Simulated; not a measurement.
# Quasiparticle gap of GeH/GeH/GeH (chair multilayer)

Aim: the quasiparticle gap of GeH/GeH/GeH (chair multilayer), starting from PBE.

Calculated with an electronic-structure code; PBE, then G0W0 on it, plane waves, PAW.

## Step 1: Set-up

The cell holds 12 atoms: 6 Ge and 6 H. Cell: a = 4.090 Å, b = 4.090 Å, c = 59.600 Å, α = 90.0°, β = 90.0°, γ = 120.0°. Regions: layer 1 (GeH), 4 atoms (2 Ge and 2 H); layer 2 (GeH), 4 atoms (2 Ge and 2 H); layer 3 (GeH), 4 atoms (2 Ge and 2 H). Vacuum lies along c.

The start is a generated structure, not a measured one. At the settings of the band run the largest force is still 0.05 eV/Å. The Coulomb interaction is cut off across the vacuum.

## Step 2: Relaxing the structure

Gaps follow bond lengths, so the structure is brought to rest first.

This step: DFT, PBE-D3(BJ), plane waves, PAW; PAW set soft_1.

Contents of input.yaml:

```yaml
crystal:
  lattice:
    - [4.09, 0.0, 0.0]
    - [-2.045, 3.5420439015, 0.0]
    - [0.0, 0.0, 59.6]
  atoms:
    - { symbol: Ge, position: [0.3333333333, 0.6666666667, 0.402852349] }
    - { symbol: Ge, position: [0.6666666667, 0.3333333333, 0.3904362416] }
    - { symbol: H, position: [0.3333333333, 0.6666666667, 0.4290268456] }
    - { symbol: H, position: [0.6666666667, 0.3333333333, 0.3642617449] }
    - { symbol: Ge, position: [0.3333333333, 0.6666666667, 0.5062080537] }
    - { symbol: Ge, position: [0.6666666667, 0.3333333333, 0.4937919463] }
    - { symbol: H, position: [0.3333333333, 0.6666666667, 0.5323825504] }
    - { symbol: H, position: [0.6666666667, 0.3333333333, 0.4676174496] }
    - { symbol: Ge, position: [0.3333333333, 0.6666666667, 0.6095637584] }
    - { symbol: Ge, position: [0.6666666667, 0.3333333333, 0.597147651] }
    - { symbol: H, position: [0.3333333333, 0.6666666667, 0.6357382551] }
    - { symbol: H, position: [0.6666666667, 0.3333333333, 0.5709731544] }
  periodic: [true, true, false]
kpoints:
  mp_grid: { grid: [6, 6, 1] }
hamiltonian:
  xc: pbe
  dispersion: d3bj
  pseudopotentials: { kind: paw, paw: { folder: soft_1 } }
scf:
  occupations: { method: fermi_dirac, width: 0.02 }
relax:
  f_tol: 0.01
  max_steps: 100
  cell: {}
output:
  write_density: true
  write_potential: true
  elf: true
  volumetric_format: npy
```

Run with:

```bash
> dft run input.yaml --threads 4 --pin off --max-ram 17510MiB --backend cpu --events-out ev --progress --plain --runs-dir out
```

Numbers of over 12 decimals in the logs are rounded to 6 here.

The log of the run:

```text
Engine: dft, x86_64-unknown-linux-gnu
Pseudopotentials: kind: paw
Pseudopotential: Ge, paw, valence charge 14, recommended cutoff 420 eV (normal), soft_1/Ge.paw
Pseudopotential: H, paw, valence charge 1, recommended cutoff 420 eV (normal), soft_1/H.paw
Functional definition: PBE
  parameter kappa = 0.804
  parameter beta = 0.066725
  exchange = pbe_x(kappa = kappa, mu = beta*pi^2/3)
  correlation = pbe_c(beta = beta)
Crystal: 12 atoms, lattice volume = 863.423 Å³
Basis set: ecut = 420 eV, 16783 PW (Γ), exchange–correlation on 60×60×800 points (8 copies of the dense FFT grid, shifted against one another)
Bands: 57, of which v1, the nominal top of the filled ones, is band 45 counted from 1 (44 counted from 0)
Symmetry: 12 space group operations
Space group: P-3m1 (ITA 164), of the structure as read, at distance tolerance 9.5e-5 Å
k-points: 7 of 36
Non-local potential: Ge, projectors of the file, l = 0: 2, l = 1: 2, l = 2: 3, l = 3: 1
Non-local potential: H, projectors of the file, l = 0: 2, l = 1: 1
PAW form: soft (Blöchl's): semilocal exchange-correlation on the pseudo side does not see the compensation charge
PAW one-centre angular grid: Ge, 590 points (default); XC on 64 Gauss nodes
PAW one-centre angular grid: H, 110 points (default); XC on 64 Gauss nodes
Initial density: superposition of atomic densities (neutral atoms: chi_scale 0, normalization atom)
Initial wavefunctions: pseudopotential atomic-orbital guess
Functional: x = pbe(κ = 0.804, μ = 0.219515), c = pbe(β = 0.066725)
SCF iter   1: F=—  HF=-25866.527471 eV  |F-HF|=—  |Δ(HF+E_count)|=         —  Δρ=2.71e-2  dr2=5.32e0  ethr=3.10e-3  ⟨swp⟩=9.7  Hψ=1839  notcnv=0  defer=1
preconditioner: auto → Resta (q_TF=auto, 1.872 Å⁻¹)  ε∞=1.5  [insulator: Δε(μ)=0.901 eV  Ē_g=9.436 eV  σ=0.020 eV  W_gap=1.00  n_scr=100 (ndim 8)  ℏωp=6.9 eV  f_vac=0.696  D(μ)=0.00/eV (n_scr^D=0)  ε∞_Penn≈1.5  vacuum switching on, ρ_ref=6.5e-3 e/Å³]
SCF iter   2: F=—  HF=-25865.308581 eV  |F-HF|=—  |Δ(HF+E_count)|=    1.22e0  Δρ=1.16e-2  dr2=1.06e0  ethr=3.10e-3  ⟨swp⟩=3.6  Hψ=640  notcnv=0  defer=22
SCF iter   3: F=—  HF=-25865.052527 eV  |F-HF|=—  |Δ(HF+E_count)|=   2.56e-1  Δρ=1.33e-3  dr2=1.28e-2  ethr=1.18e-3  ⟨swp⟩=4.0  Hψ=622  notcnv=0  defer=22
SCF iter   4: F=—  HF=-25865.050303 eV  |F-HF|=—  |Δ(HF+E_count)|=   2.22e-3  Δρ=5.11e-4  dr2=3.34e-3  ethr=1.42e-5  ⟨swp⟩=4.1  Hψ=943  notcnv=0  defer=22
SCF iter   5: F=—  HF=-25865.050887 eV  |F-HF|=—  |Δ(HF+E_count)|=   5.84e-4  Δρ=2.42e-4  dr2=2.25e-3  ethr=3.71e-6  ⟨swp⟩=3.4  Hψ=802  notcnv=0  defer=22
SCF iter   6: F=—  HF=-25865.050700 eV  |F-HF|=—  |Δ(HF+E_count)|=   1.87e-4  Δρ=9.07e-5  dr2=1.39e-4  ethr=2.50e-6  ⟨swp⟩=2.4  Hψ=495  notcnv=0  defer=22
SCF iter   7: F=—  HF=-25865.050680 eV  |F-HF|=—  |Δ(HF+E_count)|=   1.98e-5  Δρ=3.35e-5  dr2=1.85e-5  ethr=1.54e-7  ⟨swp⟩=2.3  Hψ=701  notcnv=0  defer=22
SCF iter   8: F=—  HF=-25865.050680 eV  |F-HF|=—  |Δ(HF+E_count)|=   3.00e-7  Δρ=5.43e-6  dr2=3.29e-7  ethr=2.06e-8  ⟨swp⟩=3.3  Hψ=789  notcnv=0  defer=22
SCF iter   9: F=-25865.050680 eV  HF=-25865.050680 eV  |F-HF|=8.16e-9  |Δ(HF+E_count)|=   4.35e-7  Δρ=8.72e-7  dr2=9.57e-9  ethr=1.11e-10  ⟨swp⟩=11.6  Hψ=2931  notcnv=0
SCF 1 converged in 9 iterations: F = -25865.050680 eV  dr2 = 9.57e-9
  greatest PAW one-centre occupation: 0.998 electrons in one spin orbital (limit 2), on the Ge atom at site 9 (counted from 0), in its partial waves of l = 2
relax step   1: F+E_penalty+E_count = -25865.05068043 eV  Δ(F+E_penalty+E_count) = +0.000e0 eV  max|allowed force component| = 1.335e-1 eV/Å  Δτ_max = 0.0000 Å  P = -2.340 N/m  Ω = 863.423 Å³  fix = [c, alpha, beta]  reactions: c -0.000 N/m  (9 SCF iters, dr2 threshold 1.00e-7 eV, accepted)
[... from here on, the SCF cycles and remarks between the steps are left out ...]
relax step   2: F+E_penalty+E_count = -25865.09698631 eV  Δ(F+E_penalty+E_count) = -4.631e-2 eV  max|allowed force component| = 4.789e-2 eV/Å  Δτ_max = 0.1505 Å  P = -0.699 N/m  Ω = 848.077 Å³  energy of the carried Pulay correction = +1.618e-3 eV  fix = [c, alpha, beta]  reactions: c -0.000 N/m  (7 SCF iters, dr2 threshold 1.20e-6 eV, accepted)
relax step   3: F+E_penalty+E_count = -25865.12434385 eV  Δ(F+E_penalty+E_count) = -2.736e-2 eV  max|allowed force component| = 4.985e-2 eV/Å  Δτ_max = 0.1953 Å  P = +0.352 N/m  Ω = 838.347 Å³  energy of the carried Pulay correction = +2.659e-3 eV  fix = [c, alpha, beta]  reactions: c +0.000 N/m  (7 SCF iters, dr2 threshold 1.78e-7 eV, accepted)
relax step   4: F+E_penalty+E_count = -25865.14934454 eV  Δ(F+E_penalty+E_count) = -2.500e-2 eV  max|allowed force component| = 5.621e-2 eV/Å  Δτ_max = 0.1961 Å  P = +0.452 N/m  Ω = 838.710 Å³  energy of the carried Pulay correction = +2.620e-3 eV  fix = [c, alpha, beta]  reactions: c +0.000 N/m  (8 SCF iters, dr2 threshold 1.55e-7 eV, accepted)
relax step   5: F+E_penalty+E_count = -25865.17402788 eV  Δ(F+E_penalty+E_count) = -2.468e-2 eV  max|allowed force component| = 9.292e-2 eV/Å  Δτ_max = 0.1952 Å  P = +0.065 N/m  Ω = 840.422 Å³  energy of the carried Pulay correction = +2.436e-3 eV  fix = [c, alpha, beta]  reactions: c +0.000 N/m  (8 SCF iters, dr2 threshold 1.97e-7 eV, accepted)
relax step   6: F+E_penalty+E_count = -25865.19745113 eV  Δ(F+E_penalty+E_count) = -2.342e-2 eV  max|allowed force component| = 4.547e-2 eV/Å  Δτ_max = 0.1915 Å  P = +0.006 N/m  Ω = 843.133 Å³  energy of the carried Pulay correction = +2.145e-3 eV  fix = [c, alpha, beta]  reactions: c +0.000 N/m  (7 SCF iters, dr2 threshold 5.40e-7 eV, accepted)
relax step   7: F+E_penalty+E_count = -25865.21688281 eV  Δ(F+E_penalty+E_count) = -1.943e-2 eV  max|allowed force component| = 1.730e-2 eV/Å  Δτ_max = 0.1911 Å  P = -0.007 N/m  Ω = 843.583 Å³  energy of the carried Pulay correction = +2.097e-3 eV  fix = [c, alpha, beta]  reactions: c -0.000 N/m  (8 SCF iters, dr2 threshold 1.29e-7 eV, accepted)
relax step   8: F+E_penalty+E_count = -25865.22811337 eV  Δ(F+E_penalty+E_count) = -1.123e-2 eV  max|allowed force component| = 5.798e-3 eV/Å  Δτ_max = 0.1947 Å  P = +0.046 N/m  Ω = 844.755 Å³  energy of the carried Pulay correction = +1.972e-3 eV  fix = [c, alpha, beta]  reactions: c +0.000 N/m  (8 SCF iters, dr2 threshold 1.87e-8 eV, accepted)
relax step   9: F+E_penalty+E_count = -25865.22883022 eV  Δ(F+E_penalty+E_count) = -7.169e-4 eV  max|allowed force component| = 3.626e-3 eV/Å  Δτ_max = 0.0964 Å  P = +0.020 N/m  Ω = 846.111 Å³  energy of the carried Pulay correction = +1.827e-3 eV  fix = [c, alpha, beta]  reactions: c +0.000 N/m  (10 SCF iters, accepted)
relax step  10: F+E_penalty+E_count = -25865.22901158 eV  Δ(F+E_penalty+E_count) = -1.814e-4 eV  max|allowed force component| = 1.022e-3 eV/Å  Δτ_max = 0.0288 Å  P = +0.007 N/m  Ω = 845.883 Å³  energy of the carried Pulay correction = +1.851e-3 eV  fix = [c, alpha, beta]  reactions: c +0.000 N/m  (10 SCF iters, accepted)
relax step  11: F+E_penalty+E_count = -25865.22730227 eV  Δ(F+E_penalty+E_count) = +1.709e-3 eV  max|allowed force component| = 7.534e-4 eV/Å  Δτ_max = 0.0000 Å  P = -0.005 N/m  Ω = 845.883 Å³  fix = [c, alpha, beta]  reactions: c -0.000 N/m  stress off target by 4.94e-3 N/m on what of the cell is left free  SCF on the basis re-selected at this cell (its energy is not comparable with the rows above)  (7 SCF iters)
basis re-selected at this cell: Δ(F+E_penalty+E_count) = +1.709e-3 eV, ΔP = -0.012 N/m vs the last step (what re-selecting the basis moved, of the pressure what is left beyond the Pulay correction that the steps carried, after the strain that the cell walked since its last selection, with what the two solves' SCF thresholds leave and, on support functions, any second-order correction that the steps lacked; it is no m [...]
WARN: The output density's exchange-correlation potential varies sharply where the density is thin. Do not read a vacuum level from v_tot or v_xc, or from such a field of the output density. On a cell that repeats whose density bears no net charge and no dipole along the vacuum's axis use v_es (v_loc + v_h of the components); under efield.dipole_correction with no amplitude use v_es + v_field, which holds any externa [...]
SCF converged after 7 iterations
Free energy (F): -25865.227302 eV
Harris-Foulkes:  -25865.227302 eV  (|F-HF|=2.36e-10)
Internal energy: -25865.227302 eV  (E = F + TS)
E sigma→0 (E₀):  -25865.227302 eV
Fermi energy:    -4.427054 eV
--- Per-component energies (eV) ---
  E_band       = -2020.744958
  E_kinetic    = 633.310775
  E_local      = -547015.454073  (includes V_loc(G=0)·N_el)
  E_nonlocal   = 1314.857823
  E_hartree    = 272632.651917
  E_xc         = -479.736353
  E_vxc        = -454.882105  (∫ρ·V_xc dr)
  E_paw        = -12089.412595  (= ΣΔE_a)
  E_vpaw       = -1763.875644  (= ΣTr[D̂ρ^β])
  E_aug_tail   = -0.005518  (compensation charges beyond the density's cutoff)
  E_ewald      = 259139.965332
  E_disp       = -1.404611  (pairwise vdW)
  E_smearing   = -0.000000  (= −TS)
  E_closure    = -0.000000  (closes the sum)
  Σ components = -25865.227302   (vs F -25865.227302, Δ=0.00e0)
--- Forces (eV/Å), atoms counted from 1 ---
  atom   1  Ge    -0.00000000     0.00000000     0.00008888
  atom   2  Ge     0.00000000    -0.00000000     0.00015067
  atom   3  H      0.00000000     0.00000000     0.00075336
  atom   4  H     -0.00000000     0.00000000    -0.00044514
  atom   5  Ge    -0.00000000     0.00000000     0.00073628
  atom   6  Ge     0.00000000    -0.00000000    -0.00073628
  atom   7  H      0.00000000    -0.00000000     0.00074691
  atom   8  H     -0.00000000     0.00000000    -0.00074691
  atom   9  Ge    -0.00000000     0.00000000    -0.00015067
  atom  10  Ge     0.00000000    -0.00000000    -0.00008888
  atom  11  H      0.00000000    -0.00000000     0.00044514
  atom  12  H     -0.00000000     0.00000000    -0.00075336
  max |Σ_I F_I| component: 4.77e-18 eV/Å
--- 2D stress c σ (N/m, compression-positive) ---
       -0.004941       0.000000      -0.000000
        0.000000      -0.004941      -0.000000
       -0.000000      -0.000000      -0.000000
  P = ½ c Tr σ = -0.0049 N/m
--- Band table (eV; the first three rows and the last of 7) ---
  k-point 0: bands = [... 41 lower, -4.9178, -4.9178, -4.8878, -4.8878, -3.9845, -3.7263, -3.6268, -0.9535 (-0.9535°), ... 8 higher]
  k-point 1: bands = [... 41 lower, -6.5037, -5.4921, -5.4355, -5.4017, -2.5695, -2.4789, -2.3627, -1.0398 (-1.0398°), ... 8 higher]
  k-point 2: bands = [... 41 lower, -7.2602, -6.2127, -6.1528, -6.1162, -3.0231, -2.8010, -2.6493, -1.2328, ... 8 higher]
  k-point 6: bands = [... 41 lower, -8.0063, -8.0063, -7.6048, -7.6048, -1.3106, -1.1356, -1.1356, -0.6680, ... 8 higher]
  ° read free of the cell's end (the report's vacuum.weakly_bound_levels)
--- Relaxed structure (10 steps of the walk, 10 accepted, 1 SCFs on fresh bases) ---
  F+E_penalty+E_count = -25865.22730227 eV   max|allowed force component| = 7.534e-4 eV/Å   (the final SCF, on the basis selected at the relaxed cell)
  cell:  # Å, volume = 845.8830 Å³
    - [4.048244, 0, 0]
    - [-2.024122, 3.505882, 0]
    - [0, 0, 59.6]
  atoms:
    - { symbol: Ge, position: [0.333333, 0.666667, 0.425232] }
    - { symbol: Ge, position: [0.666667, 0.333333, 0.412914] }
    - { symbol: H, position: [0.333333, 0.666667, 0.451180] }
    - { symbol: H, position: [0.666667, 0.333333, 0.386901] }
    - { symbol: Ge, position: [0.333333, 0.666667, 0.506113] }
    - { symbol: Ge, position: [0.666667, 0.333333, 0.493887] }
    - { symbol: H, position: [0.333333, 0.666667, 0.532066] }
    - { symbol: H, position: [0.666667, 0.333333, 0.467934] }
    - { symbol: Ge, position: [0.333333, 0.666667, 0.587086] }
    - { symbol: Ge, position: [0.666667, 0.333333, 0.574768] }
    - { symbol: H, position: [0.333333, 0.666667, 0.613099] }
    - { symbol: H, position: [0.666667, 0.333333, 0.548820] }
```

The job ended after 24 s (4 threads of AMD EPYC 9R45, shared host; peak memory 1.6 GiB; 93 s of CPU time).

Relaxation path:

```csv
step,energy less that of the first step (eV),largest force component (eV/Å),volume (Å³)
1,0.0000,0.1335,863.42
2,-0.0463,0.0479,848.08
3,-0.0737,0.0498,838.35
4,-0.0987,0.0562,838.71
5,-0.1233,0.0929,840.42
6,-0.1468,0.0455,843.13
7,-0.1662,0.0173,843.58
8,-0.1774,0.0058,844.76
9,-0.1781,0.0036,846.11
10,-0.1783,0.0010,845.88
11*,-0.1766,0.0008,845.88
```

Relaxation steps marked * repeat the geometry before them on a plane-wave basis chosen anew for their cell, so energy and pressure can jump there.

The run keeps the 12 symmetry operations that it works with, so distortions that break them were not tested.

```csv
cell as run,before,after,change
a (Å),4.090,4.048,-1.0 %
b (Å),4.090,4.048,-1.0 %
```

The atoms that moved most (Å, along periodic axes as changes of fractional coordinates times the final cell, across vacuum about the mean position):

```csv
atom,dx,dy,dz,length
H4,0.000,0.000,1.349,1.349
H11,0.000,0.000,-1.349,1.349
Ge9,0.000,0.000,-1.340,1.340
Ge2,0.000,0.000,1.340,1.340
Ge1,0.000,0.000,1.334,1.334
Ge10,0.000,0.000,-1.334,1.334
H3,0.000,0.000,1.320,1.320
H12,0.000,0.000,-1.320,1.320
```

The relaxed structure:

```cif
data_structure
_symmetry_space_group_name_H-M 'P 1'
_symmetry_Int_Tables_number 1
_cell_length_a 4.0482
_cell_length_b 4.0482
_cell_length_c 59.6000
_cell_angle_alpha 90.000
_cell_angle_beta 90.000
_cell_angle_gamma 120.000
_cell_volume 845.88
loop_
_atom_site_label
_atom_site_type_symbol
_atom_site_fract_x
_atom_site_fract_y
_atom_site_fract_z
_atom_site_occupancy
Ge1 Ge 0.33333 0.66667 0.42523 1
Ge2 Ge 0.66667 0.33333 0.41291 1
H3 H 0.33333 0.66667 0.45118 1
H4 H 0.66667 0.33333 0.38690 1
Ge5 Ge 0.33333 0.66667 0.50611 1
Ge6 Ge 0.66667 0.33333 0.49389 1
H7 H 0.33333 0.66667 0.53207 1
H8 H 0.66667 0.33333 0.46793 1
Ge9 Ge 0.33333 0.66667 0.58709 1
Ge10 Ge 0.66667 0.33333 0.57477 1
H11 H 0.33333 0.66667 0.61310 1
H12 H 0.66667 0.33333 0.54882 1
```

(Continued in part 2 of 2.)

[Paths, hosts, dates, memory and timing lines, banners, echoed tables and standing remarks are left out of the program output.]

[Logs are printed without paths, hosts, clocks, repeated set-up lines and the standing remarks that a program may print on its own settings, such as how far it seeks lower states.]

[Runs of the session that timed out or met a known fault of the program may be left out.]

[Cells called generated may have been cut or substituted from an entry of the Crystallography Open Database or the Materials Project.]

[Hosts, paths, dates, database ids (printed as entryN), source tags and the programs' standing remarks are cut or masked in the printed files.]
